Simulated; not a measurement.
# InAs monolayer: modes against biaxial strain in the plane of the sheet, part 2 of 3

Aim: how do the optical modes of InAs monolayer shift and split under this strain?

DFT PBE, scalar-relativistic, plane waves, PAW; PAW set soft_1.

So far: The starting structure; Relaxation.

**3. Tight relaxation**

Phonons need small forces and stress, so the relaxation is finished with tight tolerances on 9×9×1 k points.

Contents of input.yaml:

```yaml
crystal:
  lattice:
    - [4.3603600456, 0.0, 0.0]
    - [-2.1801800228, 3.7761825691, 0.0]
    - [0.0, 0.0, 25.0]
  atoms:
    - { symbol: In, position: [0.3333333333, 0.6666666667, 0.4131041038] }
    - { symbol: As, position: [0.6666666667, 0.3333333333, 0.3868958962] }
  periodic: [true, true, false]
kpoints:
  mp_grid: { grid: [9, 9, 1] }
hamiltonian:
  xc: pbe
  pseudopotentials: { kind: paw, paw: { folder: soft_1 } }
scf:
  occupations: { method: fixed }
output:
  forces: true
  stress: true
  eigenvalues: true
  write_density: true
  write_potential: true
  elf: true
  volumetric_format: npy
relax:
  adjacent_minimum: "off"
  f_tol: 0.001
  max_steps: 60
  cell: { stress_2d_tol: 0.002 }
```

The run is started by

```bash
$ dft run input.yaml --threads 8 --pin off --max-ram 16384MiB --backend cpu --events-out ev --progress --plain --runs-dir out
```

Numbers of over 12 decimals in the logs are rounded to 6 here.

What it wrote:

```text
[...]
Crystal: 2 atoms, lattice volume = 411.638 Å³
Basis set: ecut = 420 eV, 8081 PW (Γ), exchange–correlation on 60×60×360 points (8 copies of the dense FFT grid, shifted against one another)
Bands: 18, of which v1, the nominal top of the filled ones, is band 14 counted from 1 (13 counted from 0)
Symmetry: 6 space group operations
[...]
k-points: 12 of 81 (time reversal used)
[...]
° read free of the cell's end (the report's vacuum.weakly_bound_levels)
--- Relaxed structure (3 steps of the walk, 3 accepted, 1 SCFs on fresh bases) ---
[...]
cell:  # Å, volume = 411.7309 Å³
    - [4.360853, 0, 0]
    - [-2.180426, 3.776609, 0]
    - [0, 0, 25.0]
  atoms:
    - { symbol: In, position: [0.333333, 0.666667, 0.413127] }
    - { symbol: As, position: [0.666667, 0.333333, 0.386873] }
[key lines of the parts left out:]
SCF converged after 7 iterations
Free energy (F): -10453.740447 eV
Fermi energy:    -5.039181 eV
P = ½ c Tr σ = 0.0012 N/m
```

Run time: 4.1 s. Hardware: 8 threads of INTEL XEON PLATINUM 8581C at 2.30GHz (Emerald Rapids), shared host; peak memory 0.95 GiB; 27 s of CPU time.

Little changed from the start: no atom moved by 0.005 Å and no cell edge by 0.1 %.

This step gave:

```
gap on the k-mesh : 0.7909 eV
area per atom     : 8.235 Å²
```

Electrostatic potential energy in the ac plane at fractional y = 0.333, with atoms of As within 0.2 Å of it. With pseudopotentials it is smooth inside the atoms' cores, unlike the true potential.

Ten even steps from '_' (-7.2 eV) to '@' (0.5 eV), each cell a mean:
```
@@@@@@@@@@@@@@@@@@@@@@@@@@@@
@@@@@@@@@@@@@@@@@@@@@@@@@@@@
@@@@@@@@@@@@@@@@@@@@@@@@@@@@
%%%%%%%%%%%%%%%%%%%%%%%%%%%%
%%%%%%%%%%%%%%%%%%%%%%%%%%%%
%%%%%%%%%%%%%%%%%%%%%%%%%%%%
%%%%%%%%%%%%%%%%%%%%%%%%%%%%
%%%%%%%%%%%%%%%%%%%%%%%%%%%%
%%%%%%%%%%%%%%%%%%%%%%%%%%%%
%%%%%%%%%%%%%%%%%%%%%%%%%%%%
%%%%%%%%%%%%%%%%%%%%%%%%%%%%
%%%%%%%%%%%%%%%%@@@@@@%%%%%%
%%########%%%%@@@@@@@@@@%%%%
++--::--==++++==------==++**
==--::----::____++##**..__..
%%%%%%%%%%##++::..::..::==**
@@@@@@@@@@@@@@@@@@@@@@@@@@@@
@@@@@@@@@@@@@@@@@@@@@@@@@@@@
@@@@@@@@@@@@@@@@@@@@@@@@@@@@
@@@@@@@@@@@@@@@@@@@@@@@@@@@@
@@@@@@@@@@@@@@@@@@@@@@@@@@@@
@@@@@@@@@@@@@@@@@@@@@@@@@@@@
@@@@@@@@@@@@@@@@@@@@@@@@@@@@
@@@@@@@@@@@@@@@@@@@@@@@@@@@@
```
Columns run along a (4.4 Å; values clipped at the 3rd and 97th percentile), rows up along c (25.0 Å). Atoms in or near the plane, at fractional coordinates: As at (0.67, 0.39).

Valence density in the ac plane at fractional y = 0.333, with atoms of As within 0.2 Å of it. It is the smooth field of the valence electrons, not physical close to the nuclei.

Values in e/Å³, 24 rows by 14 columns, each cell a mean:
```
 0  0  0  0  0  0  0  0  0  0  0  0  0  0
 0  0  0  0  0  0  0  0  0  0  0  0  0  0
 0  0  0  0  0  0  0  0  0  0  0  0  0  0
 0  0  0  0  0  0  0  0  0  0  0  0  0  0
 0  0  0  0  0  0  0  0  0  0  0  0  0  0
 0  0  0  0  0  0  0  0  0  0  0  0  0  0
 0  0  0  0  0  0  0  0  0  0  0  0  0  0
 0  0  0  0  0  0  0  0  0  0  0  0  0  0
 0  0  0  0  0  0  0  0  0  0  0  0  0  0
 0  0  0  0  0  0  0  0  0  0  0  0  0  0
 0  0  0  0  0  0  0  0  0  0  0  0  0  0
 0  0  0  0  0  0  0  0  0  0  0  0  0  0
 0  0  0  0  0  0  0  0  0  0  0  0  0  0
 0  0  0  0  0  0  0  0  0  0  0  0  0  0
 0  0  0  0  0  0  0  2  9 21 13  3  1  0
 0  0  0  0  0  0  0  0  1  1  1  0  0  0
 0  0  0  0  0  0  0  0  0  0  0  0  0  0
 0  0  0  0  0  0  0  0  0  0  0  0  0  0
 0  0  0  0  0  0  0  0  0  0  0  0  0  0
 0  0  0  0  0  0  0  0  0  0  0  0  0  0
 0  0  0  0  0  0  0  0  0  0  0  0  0  0
 0  0  0  0  0  0  0  0  0  0  0  0  0  0
 0  0  0  0  0  0  0  0  0  0  0  0  0  0
 0  0  0  0  0  0  0  0  0  0  0  0  0  0
```
Columns run along a (4.4 Å), rows up along c (25.0 Å). Atoms in or near the plane, at fractional coordinates: As at (0.67, 0.39).

ELF in the ac plane at fractional y = 0.333, with atoms of As within 0.2 Å of it. It is the smooth field of the valence electrons, not physical close to the nuclei.

Ten even steps from '0' (0.00) to '9' (0.75), each cell a mean:
```
00000000000000
00000000000000
00000000000000
00000000000000
00000000000000
00000000000000
00000000000000
00000000000000
00000000000000
00000000000000
00000000000000
00000000111000
22222234444433
43334678777776
53234787323688
41113699999997
10000246787753
00000001111100
00000000000000
00000000000000
00000000000000
00000000000000
00000000000000
00000000000000
```
Columns run along a (4.4 Å), rows up along c (25.0 Å). Atoms in or near the plane, at fractional coordinates: As at (0.67, 0.39).

The largest force component left is 0.11 meV/Å, within the tolerances set.

**4. Zone-centre response at rest**

The force constants come from the linear response of the density to a displacement.

The modes at rest are the reference of the series.

input.yaml, the sections that differ from step 3:

```yaml
crystal:
  lattice:
    - [4.3608525698, 0.0, 0.0]
    - [-2.1804262849, 3.7766091076, 0.0]
    - [0.0, 0.0, 25.0]
  atoms:
    - { symbol: In, position: [0.3333333333, 0.6666666667, 0.4131271892] }
    - { symbol: As, position: [0.6666666667, 0.3333333333, 0.3868728108] }
  periodic: [true, true, false]
output:
  eigenvalues: true
phonons:
  method: dfpt
# kpoints, hamiltonian, scf: as in step 3
# relax: removed
```

What it wrote:

```text
[...]
Crystal: 2 atoms, lattice volume = 411.731 Å³
Basis set: ecut = 420 eV, 8105 PW (Γ), exchange–correlation on 60×60×360 points (8 copies of the dense FFT grid, shifted against one another)
Bands: 18, of which v1, the nominal top of the filled ones, is band 14 counted from 1 (13 counted from 0)
Symmetry: 6 space group operations
k-points: 25 of 81 (irreducible under 2 space group operations, time reversal used)
[...]
SCF iter   1: F=—  HF=-10454.174548 eV  |F-HF|=—  |Δ(HF+E_count)|=         —  Δρ=1.25e-2  dr2=1.77e0  ethr=3.10e-3  ⟨swp⟩=5.7  Hψ=2287  notcnv=0  defer=48
[...]
SCF iter  12: F=-10453.740447 eV  HF=-10453.740447 eV  |F-HF|=2.91e-11  |Δ(HF+E_count)|=  2.91e-11  Δρ=4.24e-8  dr2=3.98e-11  ethr=1.00e-12  ⟨swp⟩=8.0  Hψ=2246  notcnv=0
SCF 1 converged in 12 iterations: F = -10453.740447 eV  dr2 = 3.98e-11
[...]
DFPT response loops at Γ: preconditioner auto → none (the input reference at scf.mixing.eps_inf says where Resta's filter doesn't serve); β = 0.50; Broyden in place of MSR1
SCF converged after 12 iterations
Free energy (F): -10453.740447 eV
[...]
Internal energy: -10453.740447 eV  (E = F + TS)
E sigma→0 (E₀):  -10453.740447 eV
Fermi energy:    -5.039179 eV
[...]
--- Band table (eV; the first three rows and the last of 25) ---
  k-point 0: bands = [... 10 lower, -15.3721, -7.2620, -5.0472, -5.0472, -4.2482, -1.7963 (-1.7964°), -0.2466, -0.0640]
  k-point 1: bands = [... 10 lower, -15.2803, -7.4081, -5.8771, -5.2349, -3.3641, -1.6818 (-1.6818°), -0.3399, -0.1147]
  k-point 2: bands = [... 10 lower, -15.0228, -8.1994, -6.1607, -5.6372, -2.8160, -1.6682 (-1.6682°), -0.2320, 0.2612]
  k-point 24: bands = [... 10 lower, -14.4883, -9.4847, -6.8639, -5.5691, -2.7684, -0.6034 (-0.6034°), -0.1278, 0.8770]
  ° read free of the cell's end (the report's vacuum.weakly_bound_levels)
--- Phonons (Γ-DFPT): 4 representative perturbations + reference, on 25 of 81 k-points (Σ response iterations 18) ---
  k mesh reduced under 2 symmetry operations, with k and −k counted as one. Each operation leaves every solved perturbation unchanged. A smaller set is not used because it would not reduce the number of displacements times k-points to solve
  ASR residual: 8.628e-5 → 0.000e0 eV/Å²; symmetrization residual: 9.154e-5 eV/Å²
  ASR residual per site (eV/Å²): 2.18e-5 8.63e-5
  Γ frequencies (cm⁻¹): 0.00 0.00 0.00 120.00 222.48 222.48
  non-analytic LO–TO correction: not included (Born effective charges unavailable; polar crystals: no LO–TO splitting at Γ)
```

Wall time 11 s (8 threads); peak memory 1.4 GiB; 69 s of CPU time.

This step gave:

* sum-rule residual before enforcement: 8.63e-5 eV/Å²
* point group: 3m
* highest optical mode at the zone centre (no LO-TO term): 222.5 cm⁻¹
* lowest optical zone-centre mode: 120 cm⁻¹

Without the LO-TO term. Patterns of degenerate modes are one choice out of their space. Modes at Γ, with each element's share of the kinetic energy:

```csv
mode,frequency (cm⁻¹),symmetry,In %,As %
1,0.0,acoustic,61,39
2,0.0,acoustic,61,39
3,0.0,acoustic,61,39
4,120.0,A1,39,61
5,222.5,E,39,61
6,222.5,E,39,61
```

Displacements in mode 4 (120.0 cm⁻¹), the largest set to 1:
```
In1  0.00  0.00 -0.65
As2  0.00  0.00  1.00
```

Displacements in mode 5 (222.5 cm⁻¹), the largest set to 1:
```
In1  0.00 -0.65  0.00
As2  0.00  1.00  0.00
```

Before it was imposed, the acoustic sum rule was missed by 8.6e-5 eV/Å². Small misses are needed for a sound result but don't prove that mesh and cutoff are converged. The lowest optical mode is real, 120 cm⁻¹.

**5. A member of the series: biaxial strain of +4 % in the plane of the sheet**

The cell takes a biaxial strain of +4 % in the plane of the sheet. The cell is held, and the atoms relax in it.

input.yaml, the sections that differ from step 4:

```yaml
crystal:
  lattice:
    - [4.5352866726, 0.0, 0.0]
    - [-2.2676433363, 3.9276734719, 0.0]
    - [0.0, 0.0, 25.0]
  atoms:
    - { symbol: In, position: [0.3333333333, 0.6666666667, 0.41184369] }
    - { symbol: As, position: [0.6666666667, 0.3333333333, 0.38815631] }
  periodic: [true, true, false]
scf:
  occupations: { method: gaussian, width: 0.02 }
output:
  forces: true
  stress: true
  eigenvalues: true
relax:
  adjacent_minimum: "off"
  f_tol: 0.001
  max_steps: 60
# kpoints, hamiltonian: as in step 4
# phonons: removed
```

What it wrote:

```text
[...]
° read free of the cell's end (the report's vacuum.weakly_bound_levels)
--- Relaxed structure (4 steps of the walk, 4 accepted, 0 SCFs on fresh bases) ---
  F+E_penalty+E_count = -10453.66163210 eV   max|allowed force component| = 5.420e-4 eV/Å
  cell:  # Å, volume = 445.3281 Å³
    - [4.535287, 0.0, 0.0]
    - [-2.267643, 3.927673, 0.0]
    - [0.0, 0.0, 25.0]
  atoms:
    - { symbol: In, position: [0.333333, 0.666667, 0.411543] }
    - { symbol: As, position: [0.666667, 0.333333, 0.388457] }
[key lines of the parts left out:]
SCF converged after 4 iterations
Free energy (F): -10453.661632 eV
Fermi energy:    -4.948061 eV
P = ½ c Tr σ = -1.7525 N/m
```

Elapsed: 3.7 s, on 8 threads; peak memory 1 GiB; 25 s of CPU time.

Relaxation path:

```csv
step,energy less that of the first step (eV),largest force component (eV/Å)
1,0.0000,0.0310
2,0.0000,0.0280
3,-0.0002,0.0005
4,-0.0002,0.0005
```

The run keeps the 6 symmetry operations that it works with, so distortions that break them were not tested.

The relaxed structure:

```
In As
1.0
     4.53529    0.00000    0.00000
    -2.26764    3.92767    0.00000
     0.00000    0.00000   25.00000
In As
1 1
Cartesian
  0.0000 2.6184 10.2886
  2.2676 1.3092 9.7114
```

Numbers from this step:

```yaml
gap_on_the_k_mesh: 0.1215 eV
area_per_atom: 8.907 Å²
```

The largest force component left is 0.54 meV/Å.

**6. Zone-centre modes of the member: biaxial strain of +4 % in the plane of the sheet**

The zone-centre modes follow for biaxial strain of +4 % in the plane of the sheet.

input.yaml, the sections that differ from step 5:

```yaml
crystal:
  lattice:
    - [4.5352866726, 0.0, 0.0]
    - [-2.2676433363, 3.9276734719, 0.0]
    - [0.0, 0.0, 25.0]
  atoms:
    - { symbol: In, position: [0.3333333333, 0.6666666667, 0.4115428517] }
    - { symbol: As, position: [0.6666666667, 0.3333333333, 0.3884571483] }
  periodic: [true, true, false]
output:
  eigenvalues: true
phonons:
  method: dfpt
# kpoints, hamiltonian, scf: as in step 5
# relax: removed
```

What it wrote:

```text
[...]
Crystal: 2 atoms, lattice volume = 445.328 Å³
Basis set: ecut = 420 eV, 8705 PW (Γ), exchange–correlation on 64×64×360 points (8 copies of the dense FFT grid, shifted against one another)
Bands: 18, of which v1, the nominal top of the filled ones, is band 14 counted from 1 (13 counted from 0)
Symmetry: 6 space group operations
k-points: 25 of 81 (irreducible under 2 space group operations, time reversal used)
[...]
SCF iter   1: F=—  HF=-10454.060501 eV  |F-HF|=—  |Δ(HF+E_count)|=         —  Δρ=1.16e-2  dr2=1.63e0  ethr=3.10e-3  ⟨swp⟩=9.8  Hψ=3117  notcnv=0
[...]
SCF iter  12: F=-10453.661632 eV  HF=-10453.661632 eV  |F-HF|=3.02e-10  |Δ(HF+E_count)|=   1.24e-9  Δρ=1.81e-8  dr2=1.35e-12  ethr=1.00e-12  ⟨swp⟩=12.2  Hψ=2733  notcnv=0
SCF 1 converged in 12 iterations: F = -10453.661632 eV  dr2 = 1.35e-12
[...]
SCF converged after 12 iterations
Free energy (F): -10453.661632 eV
[...]
Internal energy: -10453.661632 eV  (E = F + TS)
E sigma→0 (E₀):  -10453.661632 eV
Entropy (-TS):   -0.000000 eV (-0.000 meV/atom)
Fermi energy:    -4.948057 eV
[...]
--- Band table (eV; the first three rows and the last of 25) ---
  k-point 0: bands = [... 10 lower, -15.1846, -7.1681, -5.3153, -5.3153, -4.8884, -1.6885, -0.4627, -0.4627]
  k-point 1: bands = [... 10 lower, -15.1091, -7.4585, -5.9635, -5.4745, -3.9665, -1.6399 (-1.6399°), -0.6817, -0.1235]
  k-point 2: bands = [... 10 lower, -14.8994, -8.3443, -6.0236, -5.8199, -3.2946, -1.7459 (-1.7458°), -0.5310, 0.1476]
  k-point 24: bands = [... 10 lower, -14.4778, -9.5085, -6.8589, -5.4666, -2.8701, -1.2749, -0.3837, 0.7128]
  ° read free of the cell's end (the report's vacuum.weakly_bound_levels)
[...]
ASR residual: 4.929e-5 → 0.000e0 eV/Å²; symmetrization residual: 1.823e-5 eV/Å²
  ASR residual per site (eV/Å²): 1.84e-5 4.93e-5
  Γ frequencies (cm⁻¹): 0.00 0.00 0.00 111.01 192.36 192.36
[...]
```

The job ended after 9.3 s (8 threads; peak memory 1.5 GiB).

Numbers from this step:

- sum-rule residual before enforcement: 4.93e-5 eV/Å²
- highest optical mode at the zone centre (no LO-TO term): 192.4 cm⁻¹
- lowest optical zone-centre mode: 111.0 cm⁻¹

Without the LO-TO term. Patterns of degenerate modes are one choice out of their space. The modes at Γ (shares of kinetic energy by element, %):

```csv
mode,frequency (cm⁻¹),symmetry,In %,As %
1,0.0,acoustic,61,39
2,0.0,acoustic,61,39
3,0.0,acoustic,61,39
4,111.0,A1,39,61
5,192.4,E,39,61
6,192.4,E,39,61
```

Displacements in mode 4 (111.0 cm⁻¹), the largest set to 1:
```
In1  0.00  0.00 -0.65
As2  0.00  0.00  1.00
```

Displacements in mode 6 (192.4 cm⁻¹), the largest set to 1:
```
In1  0.00 -0.65  0.00
As2  0.00  1.00  0.00
```

The lowest optical mode is real, 111 cm⁻¹, and the highest lies at 192.4 cm⁻¹.

[end of part 2 of 3]

[Logs are printed without paths, hosts, clocks, repeated set-up lines and the standing remarks that a program may print on its own settings, such as how far it seeks lower states.]

[Hosts, paths, dates, database ids (printed as entryN), source tags and the programs' standing remarks are cut or masked in the printed files.]
